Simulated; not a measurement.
**SiC/HfB2: a contact from a semiconductor to a metal**

Is SiC/HfB2 a contact for electrons or for holes? The semiconductor is SiC zinc blende(111), undoped, with its far face capped by hydrogen, and the metal is HfB2 AlB2(0001), in direct contact. After relaxation the nearest pair at the metal is B–Si at 2.68 Å, at a slant, too long for a bond. The common net has a side of 3.097 Å, which strains the semiconductor by +0.0 % and the metal by -1.7 %, against typed lattice constants near PBE's. The first steps treat the bulk crystals alone.

Calculated with an electronic-structure code; PBE DFT, plane waves, PAW files, in the first sound run; inputs show where later runs differ.

### 1. Starting point

Symmetry: F-43m, No. 216, cubic system. The conventional cell has a = 4.380 Å, b = 4.380 Å, c = 4.380 Å, α = 90.00°, β = 90.00°, γ = 90.00°. Nearest to Si lie 4 C at 1.90 Å. C has 4 Si at 1.90 Å nearest. Farther neighbours are not listed.

### 2. Layer spacing of the electrode, 6 atoms, electrode SiC zinc blende(111)

The electrode is held to the junction's net and relaxed along the normal; its spacing is used for the ideal lead layers.

Contents of input.yaml:

```yaml
crystal:
  lattice:
    - [3.097, 0.0, 0.0]
    - [-1.5485, 2.6820806755, 0.0]
    - [0.0, 0.0, 7.5866014998]
  atoms:
    - { symbol: Si, position: [0.0, 0.0, 0.0] }
    - { symbol: C, position: [0.0, 0.0, 0.25] }
    - { symbol: Si, position: [0.3333333333, 0.6666666667, 0.3333333333] }
    - { symbol: C, position: [0.3333333333, 0.6666666667, 0.5833333333] }
    - { symbol: Si, position: [0.6666666667, 0.3333333333, 0.6666666667] }
    - { symbol: C, position: [0.6666666667, 0.3333333333, 0.9166666667] }
kpoints:
  mp_grid: { grid: [12, 12, 4] }
scf:
  occupations: { method: fermi_dirac, width: 0.1 }
  max_iter: 150
hamiltonian:
  xc: pbe
relax:
  f_tol: 0.01
  max_steps: 40
  cell: { fix: [a, b, angles] }
```

Started as:

```bash
$ dft run input.yaml --threads 4 --pin off --max-ram 16384MiB --backend cpu --events-out ev --progress --plain --runs-dir out
```

Numbers of over 12 decimals in the logs are rounded to 6 here.

Output:

```text
Engine: dft, aarch64-unknown-linux-gnu
Pseudopotentials: kind: paw
Pseudopotential: Si, paw, valence charge 4, recommended cutoff 420 eV (normal), Si.paw
Pseudopotential: C, paw, valence charge 4, recommended cutoff 420 eV (normal), C.paw
Functional definition: PBE
  parameter kappa = 0.804
  parameter beta = 0.066725
  exchange = pbe_x(kappa = kappa, mu = beta*pi^2/3)
  correlation = pbe_c(beta = beta)
Crystal: 6 atoms, lattice volume = 63.017 Å³
Basis set: ecut = 420 eV, 1225 PW (Γ), exchange–correlation on 48×48×108 points (8 copies of the dense FFT grid, shifted against one another)
Bands: 18, of which v1, the nominal top of the filled ones, is band 12 counted from 1 (11 counted from 0)
Symmetry: 18 space group operations
Space group: R3m (ITA 160), of the structure as read, at distance tolerance 4.0e-5 Å
k-points: 69 of 576 (time reversal used)
Non-local potential: Si, projectors of the file, l = 0: 2, l = 1: 2, l = 2: 2
Non-local potential: C, projectors of the file, l = 0: 2, l = 1: 2, l = 2: 1
PAW form: soft (Blöchl's): semilocal exchange-correlation on the pseudo side does not see the compensation charge
PAW one-centre angular grid: Si, 110 points (default); XC on 64 Gauss nodes
PAW one-centre angular grid: C, 110 points (default); XC on 64 Gauss nodes
Initial density: superposition of atomic densities (neutral atoms: chi_scale 0, normalization atom), corrected by the library's trained network
Initial wavefunctions: pseudopotential atomic-orbital guess
Functional: x = pbe(κ = 0.804, μ = 0.219515), c = pbe(β = 0.066725)
SCF iter   1: F=—  HF=-2661.480583 eV  |F-HF|=—  |Δ(HF+E_count)|=         —  Δρ=2.38e-3  dr2=3.80e-3  ethr=1.77e-3  ⟨swp⟩=5.7  Hψ=7146  notcnv=0
preconditioner: auto → none  [insulator: Δε(μ)=1.348 eV  Ē_g=11.854 eV  σ=0.100 eV  W_gap=1.00  n_scr=4 (ndim 8)  ℏωp=22.9 eV  f_vac=0.000  D(μ)=0.00/eV (n_scr^D=0)  ε∞_Penn≈4.7]
SCF iter   2: F=—  HF=-2661.480514 eV  |F-HF|=—  |Δ(HF+E_count)|=   6.86e-5  Δρ=5.54e-4  dr2=5.85e-5  ethr=1.58e-5  ⟨swp⟩=2.3  Hψ=2590  notcnv=0
SCF iter   3: F=—  HF=-2661.480679 eV  |F-HF|=—  |Δ(HF+E_count)|=   1.65e-4  Δρ=2.58e-4  dr2=1.20e-5  ethr=2.44e-7  ⟨swp⟩=2.8  Hψ=1980  notcnv=0
iter 4 did not close the SCF: its close was put off for the readings that it lacked (scf_convergence_deferred on its scf_iter line)
SCF iter   4: F=-2661.480725 eV  HF=-2661.480725 eV  |F-HF|=1.88e-7  |Δ(HF+E_count)|=   4.61e-5  Δρ=1.36e-5  dr2=5.17e-8  ethr=5.01e-8  ⟨swp⟩=2.0  Hψ=1946  notcnv=0
iter 5 did not close the SCF: its close was put off for the readings that it lacked (scf_convergence_deferred on its scf_iter line)
SCF iter   5: F=-2661.480725 eV  HF=-2661.480725 eV  |F-HF|=7.41e-10  |Δ(HF+E_count)|=   2.12e-7  Δρ=1.49e-6  dr2=9.24e-10  ethr=2.16e-10  ⟨swp⟩=2.0  Hψ=1968  notcnv=0
SCF iter   6: F=-2661.480725 eV  HF=-2661.480725 eV  |F-HF|=3.09e-11  |Δ(HF+E_count)|=  8.72e-10  Δρ=2.40e-7  dr2=2.16e-11  ethr=3.85e-12  ⟨swp⟩=1.4  Hψ=3467  notcnv=0
SCF 1 converged in 6 iterations: F = -2661.480725 eV  dr2 = 2.16e-11
  greatest PAW one-centre occupation: 0.643 electrons in one spin orbital (limit 2), on the C atom at site 5 (counted from 0), in its partial waves of l = 0
relax step   1: F+E_penalty+E_count = -2661.48072521 eV  Δ(F+E_penalty+E_count) = +0.000e0 eV  max|allowed force component| = 6.019e-4 eV/Å  Δτ_max = 0.0000 Å  P = -0.028 GPa  Ω = 63.017 Å³  fix = [a, b, alpha, beta, gamma]  reactions: a -0.015, b -0.015 GPa  (6 SCF iters, dr2 threshold 1.00e-7 eV, accepted)
Crystal: 6 atoms, lattice volume = 63.013 Å³
Initial density: handed on by an earlier stage of this run
Initial wavefunctions: those handed on with the density
iter 1 solved again at ethr=1.37e-9 eV; its pass at ethr=3.10e-3 eV (dr2=3.29e-7 eV) is discarded
SCF iter   1: F=—  HF=-2661.480711 eV  |F-HF|=—  |Δ(HF+E_count)|=         —  Δρ=2.20e-5  dr2=3.34e-7  ethr=1.37e-9  ⟨swp⟩=2.7  Hψ=6870  notcnv=0
preconditioner: auto → none  [insulator: Δε(μ)=1.373 eV  Ē_g=11.864 eV  σ=0.100 eV  W_gap=1.00  n_scr=4 (ndim 8)  ℏωp=22.9 eV  f_vac=0.000  D(μ)=0.00/eV (n_scr^D=0)  ε∞_Penn≈4.7]
SCF iter   2: F=—  HF=-2661.480735 eV  |F-HF|=—  |Δ(HF+E_count)|=   2.39e-5  Δρ=5.92e-6  dr2=1.72e-8  ethr=1.37e-9  ⟨swp⟩=2.0  Hψ=2070  notcnv=0
iter 3 did not close the SCF: its close was put off for the readings that it lacked (scf_convergence_deferred on its scf_iter line)
SCF iter   3: F=-2661.480735 eV  HF=-2661.480735 eV  |F-HF|=8.64e-11  |Δ(HF+E_count)|=   4.45e-9  Δρ=1.91e-6  dr2=1.30e-9  ethr=7.19e-11  ⟨swp⟩=2.1  Hψ=2054  notcnv=0
iter 4 did not close the SCF: its close was put off for the readings that it lacked (scf_convergence_deferred on its scf_iter line)
SCF iter   4: F=-2661.480735 eV  HF=-2661.480735 eV  |F-HF|=1.64e-11  |Δ(HF+E_count)|=  2.50e-11  Δρ=3.09e-7  dr2=2.37e-11  ethr=5.40e-12  ⟨swp⟩=2.0  Hψ=2072  notcnv=0
iter 5 did not close the SCF: its close was put off for the readings that it lacked (scf_convergence_deferred on its scf_iter line)
SCF iter   5: F=-2661.480735 eV  HF=-2661.480735 eV  |F-HF|=9.09e-13  |Δ(HF+E_count)|=  1.86e-11  Δρ=2.91e-8  dr2=3.26e-13  ethr=1.00e-12  ⟨swp⟩=1.0  Hψ=1242  notcnv=0
iter 6 did not close the SCF: its close was put off for the readings that it lacked (scf_convergence_deferred on its scf_iter line)
SCF iter   6: F=-2661.480735 eV  HF=-2661.480735 eV  |F-HF|=4.55e-13  |Δ(HF+E_count)|=  4.55e-13  Δρ=5.73e-9  dr2=1.10e-14  ethr=1.00e-12  ⟨swp⟩=1.0  Hψ=1242  notcnv=0
SCF iter   7: F=-2661.480735 eV  HF=-2661.480735 eV  |F-HF|=0.00e0  |Δ(HF+E_count)|=  1.36e-12  Δρ=1.24e-9  dr2=7.56e-16  ethr=1.00e-12  ⟨swp⟩=1.0  Hψ=2760  notcnv=0
SCF 2 converged in 7 iterations: F = -2661.480735 eV  dr2 = 7.56e-16
relax step   2: F+E_penalty+E_count = -2661.48073472 eV  Δ(F+E_penalty+E_count) = -9.504e-6 eV  max|allowed force component| = 1.022e-3 eV/Å  Δτ_max = 0.0000 Å  P = -0.011 GPa  Ω = 63.013 Å³  energy of the carried Pulay correction = +8.637e-6 eV  fix = [a, b, alpha, beta, gamma]  reactions: a -0.010, b -0.010 GPa  (7 SCF iters, dr2 threshold 7.10e-9 eV, accepted)
Initial wavefunctions: pseudopotential atomic-orbital guess (no wavefunctions were taken with the density)
iter 1 solved again at ethr=7.88e-8 eV; its pass at ethr=3.10e-3 eV (dr2=1.89e-5 eV) is discarded
SCF iter   1: F=—  HF=-2661.480711 eV  |F-HF|=—  |Δ(HF+E_count)|=         —  Δρ=4.10e-6  dr2=4.73e-9  ethr=7.88e-8  ⟨swp⟩=3.0  Hψ=10492  notcnv=0
eigensolver tolerance schedule: the retry pair's looser diagonalisation over-reported the residual by 3996.91 of it (diagonalisation noise at 0.11 of the residual, at the tolerance the schedule requests for it); recorded, not acted on — ethr = c·dr2/N_el stays at c = 1.0e-1
SCF iter   2: F=—  HF=-2661.480735 eV  |F-HF|=—  |Δ(HF+E_count)|=   2.40e-5  Δρ=2.24e-6  dr2=1.79e-9  ethr=1.97e-11  ⟨swp⟩=3.0  Hψ=2815  notcnv=0
SCF iter   3: F=—  HF=-2661.480735 eV  |F-HF|=—  |Δ(HF+E_count)|=  2.13e-10  Δρ=1.44e-6  dr2=6.54e-10  ethr=7.44e-12  ⟨swp⟩=1.0  Hψ=1242  notcnv=0
SCF iter   4: F=—  HF=-2661.480735 eV  |F-HF|=—  |Δ(HF+E_count)|=  4.27e-11  Δρ=9.20e-7  dr2=2.44e-10  ethr=2.73e-12  ⟨swp⟩=1.0  Hψ=1242  notcnv=0
SCF iter   5: F=—  HF=-2661.480735 eV  |F-HF|=—  |Δ(HF+E_count)|=  1.82e-12  Δρ=7.00e-7  dr2=1.37e-10  ethr=1.02e-12  ⟨swp⟩=1.0  Hψ=1242  notcnv=0
SCF iter   6: F=—  HF=-2661.480735 eV  |F-HF|=—  |Δ(HF+E_count)|=  9.09e-13  Δρ=5.39e-7  dr2=8.16e-11  ethr=1.00e-12  ⟨swp⟩=1.0  Hψ=1242  notcnv=0
iter 7 did not close the SCF: its close was put off for the readings that it lacked (scf_convergence_deferred on its scf_iter line)
SCF iter   7: F=-2661.480735 eV  HF=-2661.480735 eV  |F-HF|=1.82e-12  |Δ(HF+E_count)|=  9.09e-13  Δρ=2.86e-7  dr2=2.31e-11  ethr=1.00e-12  ⟨swp⟩=1.0  Hψ=1242  notcnv=0
iter 8 did not close the SCF: its close was put off for the readings that it lacked (scf_convergence_deferred on its scf_iter line)
SCF iter   8: F=-2661.480735 eV  HF=-2661.480735 eV  |F-HF|=4.55e-13  |Δ(HF+E_count)|=  9.09e-13  Δρ=1.04e-7  dr2=3.04e-12  ethr=1.00e-12  ⟨swp⟩=1.0  Hψ=1242  notcnv=0
iter 9 did not close the SCF: its close was put off for the readings that it lacked (scf_convergence_deferred on its scf_iter line)
SCF iter   9: F=-2661.480735 eV  HF=-2661.480735 eV  |F-HF|=4.55e-13  |Δ(HF+E_count)|=  9.09e-13  Δρ=3.64e-8  dr2=3.63e-13  ethr=1.00e-12  ⟨swp⟩=1.0  Hψ=1242  notcnv=0
iter 10 did not close the SCF: its close was put off for the readings that it lacked (scf_convergence_deferred on its scf_iter line)
SCF iter  10: F=-2661.480735 eV  HF=-2661.480735 eV  |F-HF|=1.36e-12  |Δ(HF+E_count)|=  4.55e-13  Δρ=3.81e-10  dr2=8.67e-17  ethr=1.00e-12  ⟨swp⟩=1.0  Hψ=1242  notcnv=0
SCF iter  11: F=-2661.480735 eV  HF=-2661.480735 eV  |F-HF|=9.09e-13  |Δ(HF+E_count)|=  9.09e-13  Δρ=4.02e-10  dr2=8.26e-17  ethr=1.00e-12  ⟨swp⟩=1.0  Hψ=2766  notcnv=0
SCF 3 converged in 11 iterations: F = -2661.480735 eV  dr2 = 8.26e-17
relax step   3: F+E_penalty+E_count = -2661.48073472 eV  Δ(F+E_penalty+E_count) = +2.274e-12 eV  max|allowed force component| = 1.022e-3 eV/Å  Δτ_max = 0.0000 Å  P = -0.012 GPa  Ω = 63.013 Å³  fix = [a, b, alpha, beta, gamma]  reactions: a -0.011, b -0.011 GPa  stress off target by 1.37e-2 GPa on what of the cell is left free  SCF on the basis re-selected at this cell (its energy is not comparable with the rows above)  (11 SCF iters)
basis re-selected at this cell: Δ(F+E_penalty+E_count) = +2.274e-12 eV, ΔP = -0.000 GPa vs the last step (what re-selecting the basis moved, of the pressure what is left beyond the Pulay correction that the steps carried, after the strain that the cell walked since its last selection, with what the two solves' SCF thresholds leave and, on support functions, any second-order correction that the steps lacked; it is no  [...]
SCF converged after 11 iterations
Free energy (F): -2661.480735 eV
Harris-Foulkes:  -2661.480735 eV  (|F-HF|=9.09e-13)
Internal energy: -2661.480680 eV  (E = F + TS)
E sigma→0 (E₀):  -2661.480708 eV
Entropy (-TS):   -0.000054 eV (-0.009 meV/atom)
Fermi energy:    10.071551 eV
--- Per-component energies (eV) ---
  E_band       = 82.509951
  E_kinetic    = 404.742827
  E_local      = -315.956988  (includes V_loc(G=0)·N_el)
  E_nonlocal   = 154.990211
  E_hartree    = 96.611039
  E_xc         = -315.708293
  E_vxc        = -327.066085  (∫ρ·V_xc dr)
  E_paw        = -1836.062422  (= ΣΔE_a)
  E_vpaw       = -27.422126  (= ΣTr[D̂ρ^β])
  E_aug_tail   = 0.000034  (compensation charges beyond the density's cutoff)
  E_ewald      = -850.097088
  E_smearing   = -0.000054  (= −TS)
  E_closure    = 0.000000  (closes the sum)
  Σ components = -2661.480735   (vs F -2661.480735, Δ=0.00e0)
--- Forces (eV/Å), atoms counted from 1 ---
  atom   1  Si    -0.00000000     0.00000000     0.00102225
  atom   2  C      0.00000000    -0.00000000    -0.00102214
  atom   3  Si    -0.00000000     0.00000000     0.00102225
  atom   4  C      0.00000000    -0.00000000    -0.00102214
  atom   5  Si    -0.00000000     0.00000000     0.00102225
  atom   6  C      0.00000000    -0.00000000    -0.00102214
  max |Σ_I F_I| component: 3.54e-7 eV/Å
--- Stress (GPa, compression-positive) ---
       -0.010601       0.000000      -0.000000
        0.000000      -0.010601      -0.000000
       -0.000000      -0.000000      -0.013740
  P = ⅓ Tr σ = -0.0116 GPa (-0.116 kbar)
--- Relaxed structure (2 steps of the walk, 2 accepted, 1 SCFs on fresh bases) ---
  F+E_penalty+E_count = -2661.48073472 eV   max|allowed force component| = 1.022e-3 eV/Å   (the final SCF, on the basis selected at the relaxed cell)
  cell:  # Å, volume = 63.0125 Å³
    - [3.097000, 0, 0]
    - [-1.548500, 2.682081, 0]
    - [0, 0, 7.586017]
  atoms:
    - { symbol: Si, position: [0, 0, -3.873759538431512e-6] }
    - { symbol: C, position: [0, 0, 0.250004] }
    - { symbol: Si, position: [0.333333, 0.666667, 0.333329] }
    - { symbol: C, position: [0.333333, 0.666667, 0.583337] }
    - { symbol: Si, position: [0.666667, 0.333333, 0.666663] }
    - { symbol: C, position: [0.666667, 0.333333, 0.916671] }
```

Wall time 6.9 s (4 threads of Arm Neoverse V2, shared host); peak memory 0.42 GiB; 25 s of CPU time.

Little changed from the start: no atom moved by 0.005 Å and no cell edge by 0.1 %.

This step gave:

* free energy: -2661.4807 eV
* Fermi energy: 10.07 eV
* pressure: -0.01165 GPa

### 3. Layer spacing of the electrode, 3 atoms, electrode HfB2 AlB2(0001)

System of this step: HfB2. It takes space group P6/mmm (No. 191, hexagonal). The conventional cell has a = 3.097 Å, b = 3.097 Å, c = 3.531 Å, α = 90.00°, β = 90.00°, γ = 120.00°. Nearest to Hf lie 12 B at 2.51 Å. Nearest to B lie 3 B at 1.79 Å and 6 Hf at 2.51 Å. Farther neighbours are not listed.

The electrode is held to the junction's net and relaxed along the normal; its spacing is used for the ideal lead layers.

input.yaml, the sections that differ from step 2:

```yaml
crystal:
  lattice:
    - [3.097, 0.0, 0.0]
    - [-1.5485, 2.6820806755, 0.0]
    - [0.0, 0.0, 3.5311044444]
  atoms:
    - { symbol: Hf, position: [0.0, 0.0, 0.0] }
    - { symbol: B, position: [0.3333333333, 0.6666666667, 0.5] }
    - { symbol: B, position: [0.6666666667, 0.3333333333, 0.5] }
kpoints:
  mp_grid: { grid: [12, 12, 9] }
# scf, hamiltonian, relax: as in step 2
```

Output:

```text
[...]
Crystal: 3 atoms, lattice volume = 29.331 Å³
Basis set: ecut = 420 eV, 563 PW (Γ), exchange–correlation on 48×48×48 points (8 copies of the dense FFT grid, shifted against one another)
Bands: 20, of which v1, the nominal top of the filled ones, is band 16 counted from 1 (15 counted from 0)
Symmetry: 24 space group operations
[...]
k-points: 95 of 1296
[...]
SCF iter   1: F=—  HF=-16036.194307 eV  |F-HF|=—  |Δ(HF+E_count)|=         —  Δρ=1.67e-3  dr2=8.43e-4  ethr=1.77e-3  ⟨swp⟩=4.1  Hψ=7457  notcnv=0
[...]
SCF iter   6: F=-16036.194018 eV  HF=-16036.194018 eV  |F-HF|=1.46e-9  |Δ(HF+E_count)|=   9.35e-9  Δρ=2.99e-6  dr2=2.30e-9  ethr=1.32e-10  ⟨swp⟩=2.7  Hψ=7126  notcnv=0
SCF 1 converged in 6 iterations: F = -16036.194018 eV  dr2 = 2.30e-9
[...]
relax step   1: F+E_penalty+E_count = -16036.19401761 eV  Δ(F+E_penalty+E_count) = +0.000e0 eV  max|allowed force component| = 1.727e-16 eV/Å  Δτ_max = 0.0000 Å  P = +5.450 GPa  Ω = 29.331 Å³  fix = [a, b, alpha, beta, gamma]  reactions: a +9.146, b +9.146 GPa  (6 SCF iters, dr2 threshold 1.00e-7 eV, accepted)
Crystal: 3 atoms, lattice volume = 29.126 Å³
[...]
SCF iter   5: F=-16036.194638 eV  HF=-16036.194638 eV  |F-HF|=5.28e-9  |Δ(HF+E_count)|=   6.77e-8  Δρ=1.15e-5  dr2=9.49e-9  ethr=9.37e-10  ⟨swp⟩=4.2  Hψ=6849  notcnv=0
SCF 2 converged in 5 iterations: F = -16036.194638 eV  dr2 = 9.49e-9
relax step   2: F+E_penalty+E_count = -16036.19463777 eV  Δ(F+E_penalty+E_count) = -6.202e-4 eV  max|allowed force component| = 1.604e-16 eV/Å  Δτ_max = 0.0000 Å  P = +7.174 GPa  Ω = 29.126 Å³  energy of the carried Pulay correction = +2.335e-4 eV  fix = [a, b, alpha, beta, gamma]  reactions: a +10.082, b +10.082 GPa  (5 SCF iters, dr2 threshold 3.00e-7 eV, accepted)
Crystal: 3 atoms, lattice volume = 29.210 Å³
[...]
SCF iter   4: F=-16036.194895 eV  HF=-16036.194895 eV  |F-HF|=4.93e-8  |Δ(HF+E_count)|=   5.16e-8  Δρ=2.25e-5  dr2=7.31e-8  ethr=9.37e-10  ⟨swp⟩=4.1  Hψ=6886  notcnv=0
SCF 3 converged in 4 iterations: F = -16036.194895 eV  dr2 = 7.31e-8
relax step   3: F+E_penalty+E_count = -16036.19489451 eV  Δ(F+E_penalty+E_count) = -2.567e-4 eV  max|allowed force component| = 1.110e-16 eV/Å  Δτ_max = 0.0000 Å  P = +6.455 GPa  Ω = 29.210 Å³  energy of the carried Pulay correction = +1.370e-4 eV  fix = [a, b, alpha, beta, gamma]  reactions: a +9.690, b +9.690 GPa  (4 SCF iters, dr2 threshold 3.00e-7 eV, accepted)
[...]
SCF iter   6: F=-16036.194774 eV  HF=-16036.194774 eV  |F-HF|=3.64e-12  |Δ(HF+E_count)|=  1.82e-11  Δρ=8.12e-8  dr2=1.76e-12  ethr=1.00e-12  ⟨swp⟩=5.1  Hψ=8233  notcnv=0
SCF 4 converged in 6 iterations: F = -16036.194774 eV  dr2 = 1.76e-12
relax step   4: F+E_penalty+E_count = -16036.19477418 eV  Δ(F+E_penalty+E_count) = +1.203e-4 eV  max|allowed force component| = 1.542e-16 eV/Å  Δτ_max = 0.0000 Å  P = +6.449 GPa  Ω = 29.210 Å³  fix = [a, b, alpha, beta, gamma]  reactions: a +9.687, b +9.687 GPa  stress off target by 2.78e-2 GPa on what of the cell is left free  SCF on the basis re-selected at this cell (its energy is not comparable with the rows above)  (6 SCF iters)
[...]
SCF converged after 6 iterations
Free energy (F): -16036.194774 eV
[...]
Internal energy: -16036.187221 eV  (E = F + TS)
E sigma→0 (E₀):  -16036.190998 eV
Entropy (-TS):   -0.007553 eV (-2.518 meV/atom)
Fermi energy:    20.940467 eV
[...]
--- Stress (GPa, compression-positive) ---
        9.687099       0.000000      -0.000000
        0.000000       9.687099      -0.000000
       -0.000000      -0.000000      -0.027822
  P = ⅓ Tr σ = 6.4488 GPa (64.488 kbar)
--- Relaxed structure (3 steps of the walk, 3 accepted, 1 SCFs on fresh bases) ---
[...]
cell:  # Å, volume = 29.2101 Å³
    - [3.097000, 0, 0]
    - [-1.548500, 2.682081, 0]
    - [0, 0, 3.516582]
  atoms:
    - { symbol: Hf, position: [0, 0, 0] }
    - { symbol: B, position: [0.333333, 0.666667, 0.500000] }
    - { symbol: B, position: [0.666667, 0.333333, 0.500000] }
```

Elapsed: 3.5 s, on 4 threads; peak memory 0.37 GiB.

The steps of the relaxation:

| step | energy less that of the first step (eV) | largest force component (eV/Å) | pressure (GPa) | volume (Å³) |
| --- | --- | --- | --- | --- |
| 1 | 0.0000 | 0.0000 | 5.45 | 29.33 |
| 2 | -0.0006 | 0.0000 | 7.17 | 29.13 |
| 3 | -0.0009 | 0.0000 | 6.45 | 29.21 |
| 4* | -0.0008 | 0.0000 | 6.45 | 29.21 |

Relaxation steps marked * repeat the geometry before them on a plane-wave basis chosen anew for their cell, so energy and pressure can jump there.

Forces are held to the 24 operations that the run works with; a distortion that breaks them can't arise in this run.

| conventional cell, symmetrised | before | after | change |
| --- | --- | --- | --- |
| a (Å) | 3.097 | 3.097 | -0.0 % |
| b (Å) | 3.097 | 3.097 | -0.0 % |
| c (Å) | 3.531 | 3.517 | -0.4 % |
| volume (Å³/atom) | 9.78 | 9.74 | -0.4 % |

The relaxed structure:

```xyz
3
Lattice="3.0970 0.0000 0.0000 -1.5485 2.6821 0.0000 0.0000 0.0000 3.5166" Properties=species:S:1:pos:R:3 pbc="T T T"
Hf    0.0000    0.0000    0.0000
B     0.0000    1.7881    1.7583
B     1.5485    0.8940    1.7583
```

This step gave:

* free energy: -16036.1948 eV
* Fermi energy: 20.94 eV
* pressure: 6.449 GPa

(Part 1 of 5 ends here.)

[Logs are printed without paths, hosts, clocks, repeated set-up lines and the standing remarks that a program may print on its own settings, such as how far it seeks lower states.]

[Hosts, paths, dates, database ids (printed as entryN), source tags and the programs' standing remarks are cut or masked in the printed files.]
